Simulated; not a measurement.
**GaAs monolayer under uniaxial strain along a, the zigzag direction, with the width clamped**

Aim: how do the optical modes of GaAs monolayer shift and split under this strain?

Method: DFT PBEsol, scalar-relativistic, plane waves, PAW; PAW set soft_1.

This is a report of a sequence of runs, with most program output left out.

**1. The starting structure**

The cell holds 2 atoms: 1 Ga and 1 As. Its edges and angles: a = 4.050 Å, b = 4.050 Å, c = 24.900 Å, α = 90.0°, β = 90.0°, γ = 120.0°. Vacuum lies along c. The height across the vacuum is the one that the program set for its solve, not the one typed.

**2. Bringing the structure to rest**

The cell and atoms are relaxed, since residual forces and stress would shift the frequencies. The program lengthens the typed cell of 20.0 Å along the normal to 24.9 Å, as its cut-off of the electrostatics needs, and moves no atom.

Input file input.yaml:

```yaml
crystal:
  lattice:
    - [4.05, 0.0, 0.0]
    - [-2.025, 3.5074, 0.0]
    - [0.0, 0.0, 20.0]
  atoms:
    - { symbol: Ga, position: [0.333333, 0.666667, 0.51375] }
    - { symbol: As, position: [0.666667, 0.333333, 0.48625] }
  periodic: [true, true, false]
kpoints:
  mp_grid: { grid: [9, 9, 1] }
hamiltonian:
  xc: pbesol
  pseudopotentials: { kind: paw, paw: { folder: soft_1 }, xc_functional: pbe }
scf:
  occupations: { method: gaussian, width: 0.02 }
output:
  forces: true
  stress: true
  eigenvalues: true
  write_density: true
  write_potential: true
  elf: true
  volumetric_format: npy
relax:
  adjacent_minimum: "off"
  f_tol: 0.005
  max_steps: 80
  cell: { stress_2d_tol: 0.02 }
```

On the command line:

```sh
> dft run input.yaml --threads 4 --pin off --max-ram 16384MiB --backend cpu --events-out ev --progress --plain --runs-dir out
```

Run time: 13 s. Hardware: 4 threads of Arm Neoverse V1, shared host; peak memory 0.64 GiB.

Step by step:

```csv
step,energy less that of the first step (eV),largest force component (eV/Å),volume (Å³)
1,0.0000,0.0548,353.70
2,-0.0113,0.0490,347.62
3,-0.0141,0.0115,343.14
4,-0.0141,0.0001,343.47
5*,-0.0139,0.0001,343.47
```

Relaxation steps marked * repeat the geometry before them on a plane-wave basis chosen anew for their cell, so energy and pressure can jump there.

The run keeps the 6 symmetry operations that it works with, so distortions that break them were not tested.

| cell as run | before | after | change |
| --- | --- | --- | --- |
| a (Å) | 4.050 | 3.991 | -1.5 % |
| b (Å) | 4.050 | 3.991 | -1.5 % |

Final coordinates:

```xyz
2
Lattice="3.9910 0.0000 0.0000 -1.9955 3.4563 0.0000 0.0000 0.0000 24.9000" Properties=species:S:1:pos:R:3
Ga    0.0000    2.3042   10.2796
As    1.9955    1.1521    9.7204
```

Numbers from this step:

| Quantity | Value |
| --- | --- |
| gap on the k-mesh | 1.274 eV |
| area per atom | 6.897 Å² |

ELF in the ac plane at fractional y = 0.333, with atoms of As within 0.2 Å of it. It is the smooth field of the valence electrons, not physical close to the nuclei.

Ten even steps from '0' (0.00) to '9' (0.77), each cell a mean:
```
00000000000000
00000000000000
00000000000000
00000000000000
00000000000000
00000000000000
00000000000000
00000000000000
00000000000000
00000000000000
00000000000000
00000000000000
22222234444433
64445778777787
64336886312588
42113799999998
10000246777653
00000000111000
00000000000000
00000000000000
00000000000000
00000000000000
00000000000000
00000000000000
```
Columns run along a (4.0 Å), rows up along c (24.9 Å). Atoms in or near the plane, at fractional coordinates: As at (0.67, 0.39).

Electrostatic potential energy in the ac plane at fractional y = 0.333, with atoms of As within 0.2 Å of it. With pseudopotentials it is smooth inside the atoms' cores, unlike the true potential.

Ten even steps from '_' (-8.8 eV) to '@' (0.4 eV), each cell a mean:
```
@@@@@@@@@@@@@@@@@@@@@@@@@@@@
@@@@@@@@@@@@@@@@@@@@@@@@@@@@
@@@@@@@@@@@@@@@@@@@@@@@@@@@@
@@@@@@@@@@@@@@@@@@@@@@@@@@@@
@@@@@@@@@@@@@@@@@@@@@@@@@@@@
@@@@@@@@@@@@@@@@@@@@@@@@@@@@
@@@@@@@@@@@@@@@@@@@@@@@@@@@@
@@@@@@@@@@@@@@@@@@@@@@@@@@@@
@@@@@@@@@@@@@@@@@@@@@@@@@@@@
@@@@@@@@@@@@@@@@@@@@@@@@@@@@
@@@@@@@@@@@@@@@@@@@@@@@@@@@@
@@@@@@@@@@@@@@@@@@@@@@@@@@@@
%%%%%%%%%%%%@@@@@@@@@@@@@@%%
++======++++++----::::--==++
====--====::____++@@##..____
%%%%%%%%%%##++--::::::--==**
@@@@@@@@@@@@@@@@@@@@@@@@@@@@
@@@@@@@@@@@@@@@@@@@@@@@@@@@@
@@@@@@@@@@@@@@@@@@@@@@@@@@@@
@@@@@@@@@@@@@@@@@@@@@@@@@@@@
@@@@@@@@@@@@@@@@@@@@@@@@@@@@
@@@@@@@@@@@@@@@@@@@@@@@@@@@@
@@@@@@@@@@@@@@@@@@@@@@@@@@@@
@@@@@@@@@@@@@@@@@@@@@@@@@@@@
```
Columns run along a (4.0 Å; values clipped at the 3rd and 97th percentile), rows up along c (24.9 Å). Atoms in or near the plane, at fractional coordinates: As at (0.67, 0.39).

Valence density in the ac plane at fractional y = 0.333, with atoms of As within 0.2 Å of it. It is the smooth field of the valence electrons, not physical close to the nuclei.

Ten steps, logarithmic in the rise over the least value, from '_' (0 e/Å³) to '@' (22 e/Å³), each cell a mean:
```
____________________________
____________________________
____________________________
____________________________
____________________________
____________________________
____________________________
____________________________
____________________________
____________________________
____________________________
____________________________
____________________________
................::::::::....
..........::::++%%@@@@**--::
____________..::::----::....
____________________________
____________________________
____________________________
____________________________
____________________________
____________________________
____________________________
____________________________
```
Columns run along a (4.0 Å), rows up along c (24.9 Å). Atoms in or near the plane, at fractional coordinates: As at (0.67, 0.39).

**3. Tight relaxation**

Phonons need small forces and stress, so the relaxation is finished with tight tolerances on 9×9×1 k points.

input.yaml, the sections that differ from step 2:

```yaml
crystal:
  lattice:
    - [3.9909773908, 0.0, 0.0]
    - [-1.9954886954, 3.4562878063, 0.0]
    - [0.0, 0.0, 24.9]
  atoms:
    - { symbol: Ga, position: [0.3333333333, 0.6666666667, 0.4128351893] }
    - { symbol: As, position: [0.6666666667, 0.3333333333, 0.3903776621] }
  periodic: [true, true, false]
scf:
  occupations: { method: fixed }
relax:
  adjacent_minimum: "off"
  f_tol: 0.001
  max_steps: 60
  cell: { stress_2d_tol: 0.002 }
# kpoints, hamiltonian, output: as in step 2
```

Run time: 8.8 s. Hardware: 4 threads; peak memory 0.6 GiB.

Little changed from the start: no atom moved by 0.005 Å and no cell edge by 0.1 %.

Valence density in the ac plane at fractional y = 0.333, with atoms of As within 0.2 Å of it. It is the smooth field of the valence electrons, not physical close to the nuclei.

Ten steps, logarithmic in the rise over the least value, from '_' (0 e/Å³) to '@' (22 e/Å³), each cell a mean:
```
____________________________
____________________________
____________________________
____________________________
____________________________
____________________________
____________________________
____________________________
____________________________
____________________________
____________________________
____________________________
____________________________
................::::::::....
..........::::++%%@@@@**--::
____________..::::----::....
____________________________
____________________________
____________________________
____________________________
____________________________
____________________________
____________________________
____________________________
```
Columns run along a (4.0 Å), rows up along c (24.9 Å). Atoms in or near the plane, at fractional coordinates: As at (0.67, 0.39).

ELF in the ac plane at fractional y = 0.333, with atoms of As within 0.2 Å of it. It is the smooth field of the valence electrons, not physical close to the nuclei.

Ten even steps from '0' (0.00) to '9' (0.77), each cell a mean:
```
00000000000000
00000000000000
00000000000000
00000000000000
00000000000000
00000000000000
00000000000000
00000000000000
00000000000000
00000000000000
00000000000000
00000000000000
22222234444433
64445778777787
64336886312588
42113799999998
10000246777653
00000000111000
00000000000000
00000000000000
00000000000000
00000000000000
00000000000000
00000000000000
```
Columns run along a (4.0 Å), rows up along c (24.9 Å). Atoms in or near the plane, at fractional coordinates: As at (0.67, 0.39).

Electrostatic potential energy in the ac plane at fractional y = 0.333, with atoms of As within 0.2 Å of it. With pseudopotentials it is smooth inside the atoms' cores, unlike the true potential.

Ten even steps from '_' (-8.8 eV) to '@' (0.4 eV), each cell a mean:
```
@@@@@@@@@@@@@@@@@@@@@@@@@@@@
@@@@@@@@@@@@@@@@@@@@@@@@@@@@
@@@@@@@@@@@@@@@@@@@@@@@@@@@@
@@@@@@@@@@@@@@@@@@@@@@@@@@@@
@@@@@@@@@@@@@@@@@@@@@@@@@@@@
@@@@@@@@@@@@@@@@@@@@@@@@@@@@
@@@@@@@@@@@@@@@@@@@@@@@@@@@@
@@@@@@@@@@@@@@@@@@@@@@@@@@@@
@@@@@@@@@@@@@@@@@@@@@@@@@@@@
@@@@@@@@@@@@@@@@@@@@@@@@@@@@
@@@@@@@@@@@@@@@@@@@@@@@@@@@@
@@@@@@@@@@@@@@@@@@@@@@@@@@@@
%%%%%%%%%%%%@@@@@@@@@@@@@@%%
++======++++++----::::--==++
====--====::____++@@##..____
%%%%%%%%%%##++--::::::--==**
@@@@@@@@@@@@@@@@@@@@@@@@@@@@
@@@@@@@@@@@@@@@@@@@@@@@@@@@@
@@@@@@@@@@@@@@@@@@@@@@@@@@@@
@@@@@@@@@@@@@@@@@@@@@@@@@@@@
@@@@@@@@@@@@@@@@@@@@@@@@@@@@
@@@@@@@@@@@@@@@@@@@@@@@@@@@@
@@@@@@@@@@@@@@@@@@@@@@@@@@@@
@@@@@@@@@@@@@@@@@@@@@@@@@@@@
```
Columns run along a (4.0 Å; values clipped at the 3rd and 97th percentile), rows up along c (24.9 Å). Atoms in or near the plane, at fractional coordinates: As at (0.67, 0.39).

The largest force component left is 0.079 meV/Å, within the tolerances set.

**4. Zone-centre response at rest**

The force constants come from the linear response of the density to a displacement.

The modes at rest are the reference of the series.

input.yaml, the sections that differ from step 3:

```yaml
crystal:
  lattice:
    - [3.9909098697, 0.0, 0.0]
    - [-1.9954549348, 3.4562293313, 0.0]
    - [0.0, 0.0, 24.9]
  atoms:
    - { symbol: Ga, position: [0.3333333333, 0.6666666667, 0.4128359715] }
    - { symbol: As, position: [0.6666666667, 0.3333333333, 0.3903768799] }
  periodic: [true, true, false]
output:
  eigenvalues: true
phonons:
  method: dfpt
# kpoints, hamiltonian, scf: as in step 3
# relax: removed
```

Elapsed: 25 s, on 4 threads; peak memory 1 GiB.

This step gave:

| Quantity | Value |
| --- | --- |
| sum-rule residual before enforcement | 1.20e-4 eV/Å² |
| point group | 3m |
| highest optical mode at the zone centre (no LO-TO term) | 293.6 cm⁻¹ |
| lowest optical zone-centre mode | 139.7 cm⁻¹ |

Without the LO-TO term. Patterns of degenerate modes are one choice out of their space. The modes at Γ (shares of kinetic energy by element, %):

| mode | frequency (cm⁻¹) | symmetry | Ga % | As % |
| --- | --- | --- | --- | --- |
| 1 | 0.0 | acoustic | 48 | 52 |
| 2 | 0.0 | acoustic | 48 | 52 |
| 3 | 0.0 | acoustic | 48 | 52 |
| 4 | 139.7 | A1 | 52 | 48 |
| 5 | 293.6 | E | 52 | 48 |
| 6 | 293.6 | E | 52 | 48 |

Displacements in mode 4 (139.7 cm⁻¹), the largest set to 1:
```
Ga1  0.00  0.00  1.00
As2  0.00  0.00 -0.93
```

Displacements in mode 6 (293.6 cm⁻¹), the largest set to 1:
```
Ga1  0.00  1.00  0.00
As2  0.00 -0.93  0.00
```

Before it was imposed, the acoustic sum rule was missed by 1.2e-4 eV/Å². Small misses are needed for a sound result but don't prove that mesh and cutoff are converged. The lowest optical mode is real, 140 cm⁻¹.

**5. Relaxation of a member: uniaxial strain of +5 % along a, the zigzag direction, with the width clamped**

The cell takes a uniaxial strain of +5 % along a, the zigzag direction, with the width clamped. The cell is held, and the atoms relax in it.

input.yaml, the sections that differ from step 4:

```yaml
crystal:
  lattice:
    - [4.1904553632, 0.0, 0.0]
    - [-2.0952276816, 3.4562293313, 0.0]
    - [0.0, 0.0, 24.9]
  atoms:
    - { symbol: Ga, position: [0.3312820468, 0.6625640936, 0.4120513236] }
    - { symbol: As, position: [0.6687179532, 0.3374359064, 0.3911615278] }
  periodic: [true, true, false]
scf:
  occupations: { method: gaussian, width: 0.02 }
output:
  forces: true
  stress: true
  eigenvalues: true
relax:
  adjacent_minimum: "off"
  f_tol: 0.001
  max_steps: 60
# kpoints, hamiltonian: as in step 4
# phonons: removed
```

Run time: 17 s. Hardware: 4 threads; peak memory 0.7 GiB.

No atom moved by 0.005 Å in the relaxation.

Numbers from this step:

* gap on the k-mesh: 0.6434 eV
* area per atom: 7.242 Å²

The largest force component left is 0.18 meV/Å.

**6. Zone-centre modes of the member: uniaxial strain of +5 % along a, the zigzag direction, with the width clamped**

The zone-centre modes follow for uniaxial strain of +5 % along a, the zigzag direction, with the width clamped.

input.yaml, the sections that differ from step 5:

```yaml
crystal:
  lattice:
    - [4.1904553632, 0.0, 0.0]
    - [-2.0952276816, 3.4562293313, 0.0]
    - [0.0, 0.0, 24.9]
  atoms:
    - { symbol: Ga, position: [0.3308271188, 0.6616542375, 0.411906932] }
    - { symbol: As, position: [0.6691728812, 0.3383457625, 0.3913059194] }
  periodic: [true, true, false]
scf:
  occupations: { method: fixed }
output:
  eigenvalues: true
phonons:
  method: dfpt
# kpoints, hamiltonian: as in step 5
# relax: removed
```

The job ended after 29 s (4 threads; peak memory 1.1 GiB; 1.8 min of CPU time).

This step gave:

* sum-rule residual before enforcement: 2.04e-4 eV/Å²
* point group: m
* highest optical mode at the zone centre (no LO-TO term): 275.1 cm⁻¹
* lowest optical zone-centre mode: 131 cm⁻¹

Without the LO-TO term. Patterns of degenerate modes are one choice out of their space. The modes at Γ (shares of kinetic energy by element, %):

```csv
mode,frequency (cm⁻¹),symmetry,Ga %,As %
1,0.0,acoustic,48,52
2,0.0,acoustic,48,52
3,0.0,acoustic,48,52
4,131.0,A',52,48
5,263.8,A'',52,48
6,275.1,A',52,48
```

The lowest optical mode is real, 131 cm⁻¹, and the highest lies at 275.1 cm⁻¹.

Between step 4 and this run (strain 5 %) the value for the highest optical mode at the zone centre (no LO-TO term) moves from 294 cm⁻¹ to 275 cm⁻¹ (-6 %).

**7. Relaxation of a member: uniaxial strain of -3 % along a, the zigzag direction, with the width clamped**

The cell takes a uniaxial strain of -3 % along a, the zigzag direction, with the width clamped. The cell is held, and the atoms relax in it.

input.yaml, the sections that differ from step 6:

```yaml
crystal:
  lattice:
    - [3.8711825736, 0.0, 0.0]
    - [-1.9355912868, 3.4562293313, 0.0]
    - [0.0, 0.0, 24.9]
  atoms:
    - { symbol: Ga, position: [0.3344874891, 0.6689749782, 0.4133453479] }
    - { symbol: As, position: [0.6655125109, 0.3310250218, 0.3898675035] }
  periodic: [true, true, false]
scf:
  occupations: { method: gaussian, width: 0.02 }
output:
  forces: true
  stress: true
  eigenvalues: true
relax:
  adjacent_minimum: "off"
  f_tol: 0.001
  max_steps: 60
# kpoints, hamiltonian: as in step 6
# phonons: removed
```

Elapsed: 17 s, on 4 threads; peak memory 0.65 GiB.

Step by step:

```csv
step,energy less that of the first step (eV),largest force component (eV/Å)
1,0.0000,0.1049
2,-0.0006,0.0316
3,-0.0007,0.0003
4,-0.0007,0.0002
```

Forces are held to the 2 operations that the run works with; a distortion that breaks them can't arise in this run.

Final coordinates:

```cif
data_structure
_symmetry_space_group_name_H-M 'P 1'
_symmetry_Int_Tables_number 1
_cell_length_a 3.8712
_cell_length_b 3.9613
_cell_length_c 24.9000
_cell_angle_alpha 90.000
_cell_angle_beta 90.000
_cell_angle_gamma 119.250
_cell_volume 333.15
loop_
_atom_site_label
_atom_site_type_symbol
_atom_site_fract_x
_atom_site_fract_y
_atom_site_fract_z
_atom_site_occupancy
Ga1 Ga 0.33509 0.67018 0.41363 1
As2 As 0.66491 0.32982 0.38959 1
```

Numbers from this step:

| Quantity | Value |
| --- | --- |
| gap on the k-mesh | 1.452 eV |
| area per atom | 6.69 Å² |

The largest force component left is 0.22 meV/Å.

**8. Zone-centre modes of the member: uniaxial strain of -3 % along a, the zigzag direction, with the width clamped**

The zone-centre modes follow for uniaxial strain of -3 % along a, the zigzag direction, with the width clamped.

input.yaml, the sections that differ from step 7:

```yaml
crystal:
  lattice:
    - [3.8711825736, 0.0, 0.0]
    - [-1.9355912868, 3.4562293313, 0.0]
    - [0.0, 0.0, 24.9]
  atoms:
    - { symbol: Ga, position: [0.3350910253, 0.6701820505, 0.4136264427] }
    - { symbol: As, position: [0.6649089747, 0.3298179495, 0.3895864087] }
  periodic: [true, true, false]
scf:
  occupations: { method: fixed }
output:
  eigenvalues: true
phonons:
  method: dfpt
# kpoints, hamiltonian: as in step 7
# relax: removed
```

The job ended after 29 s (4 threads; peak memory 1 GiB).

Numbers from this step:

| Item | Value |
| --- | --- |
| sum-rule residual before enforcement | 8.34e-5 eV/Å² |
| highest optical mode at the zone centre (no LO-TO term) | 306.2 cm⁻¹ |
| lowest optical zone-centre mode | 148.2 cm⁻¹ |

Without the LO-TO term. Patterns of degenerate modes are one choice out of their space. The modes at Γ (shares of kinetic energy by element, %):

```csv
mode,frequency (cm⁻¹),symmetry,Ga %,As %
1,0.0,acoustic,48,52
2,0.0,acoustic,48,52
3,0.0,acoustic,48,52
4,148.2,A',52,48
5,304.7,A',52,48
6,306.2,A'',52,48
```

The lowest optical mode is real, 148 cm⁻¹, and the highest lies at 306.2 cm⁻¹.

For the highest optical mode at the zone centre (no LO-TO term), step 4 gave 294 cm⁻¹; this run, with strain -3 %, gives 306 cm⁻¹ (+4 %).

**9. The series together**

The members are set side by side, also those not shown above.

Energies are extrapolated to zero smearing, and E0 is that at rest; the cell is clamped and the atoms are relaxed. State of the crystal along the series:

```
strain (%)  E - E0 (meV/atom)  gap on mesh (eV)
        -3              10.87             1.452
        -2              4.765             1.441
        -1              1.173             1.406
         0                  0             1.274
         1              1.147             1.143
         2              4.516             1.013
         3                 10            0.8857
         4               17.5            0.7621
         5              26.89            0.6434
```

Optical modes are counted from below at rest and tracked from member to member by their patterns, and modes that stay within 0.3 cm⁻¹ of each other stand once; labels, where given, are those at rest, then, where named, those of the strained cell; the cell is clamped and the atoms are relaxed. Optical modes along the series:

| strain (%) | optical mode 1 A1 to A' (cm⁻¹) | optical mode 2 E to A'' single part (cm⁻¹) | optical mode 3 E to A' single part (cm⁻¹) |
| --- | --- | --- | --- |
| -3 | 148.2 | 306.2 | 304.7 |
| -2 | 145.1 | 302.5 | 301 |
| -1 | 142.2 | 298.3 | 297.4 |
| 0 | 139.7 | 293.6 | 293.6 |
| 1 | 137.4 | 288.5 | 289.9 |
| 2 | 135.3 | 282.9 | 286.2 |
| 3 | 133.6 | 276.9 | 282.4 |
| 4 | 132.1 | 270.6 | 278.7 |
| 5 | 131 | 263.8 | 275.1 |

Value and slope at zero strain of a cubic (a lower polynomial where under five rows exist) through the rows within 2 % of rest. Slopes at rest:

```
                               mode  frequency (cm⁻¹)  shift per percent of strain (cm⁻¹)
            optical mode 1 A1 to A'             139.7                               -2.44
optical mode 2 E to A'' single part             293.6                               -4.93
 optical mode 3 E to A' single part             293.6                               -3.74
```

**10. Summary of results**

| Item | Value |
| --- | --- |
| members | 9 |
| highest optical mode at the zone centre (no LO-TO term), at rest | 293.6 cm⁻¹ |
| optical mode 1 A1 to A', shift per percent | -2.44 cm⁻¹ |
| optical mode 2 E to A'' single part, shift per percent | -4.93 cm⁻¹ |
| optical mode 3 E to A' single part, shift per percent | -3.74 cm⁻¹ |

**Reading.** The strain lowers the symmetry: the level at 293.6 cm⁻¹ splits, into 263.8 and 275.1 cm⁻¹ at +5 %. The fastest shift in the table of slopes is -4.9 cm⁻¹ for each percent (optical mode 2 E to A'' single part). The width is clamped, so the contraction across the strain that a free sheet shows is left out. These are harmonic frequencies at zero temperature: anharmonic shifts, linewidths and thermal expansion are left out. The starting cell was built on a prototype and not taken from a measurement. The PAW files were made for PBE; the program adapts parts of them to the functional of the run, but their partial waves stay those of PBE, an approximation that was not tested in this session. Only the zone centre was solved, so an instability at another wavevector cannot show here. In a sheet the LO-TO splitting vanishes at the zone centre, so no such term is missing here.

[Logs are printed without paths, hosts, clocks, repeated set-up lines and the standing remarks that a program may print on its own settings, such as how far it seeks lower states.]

[Hosts, paths, dates, database ids (printed as entryN), source tags and the programs' standing remarks are cut or masked in the printed files.]
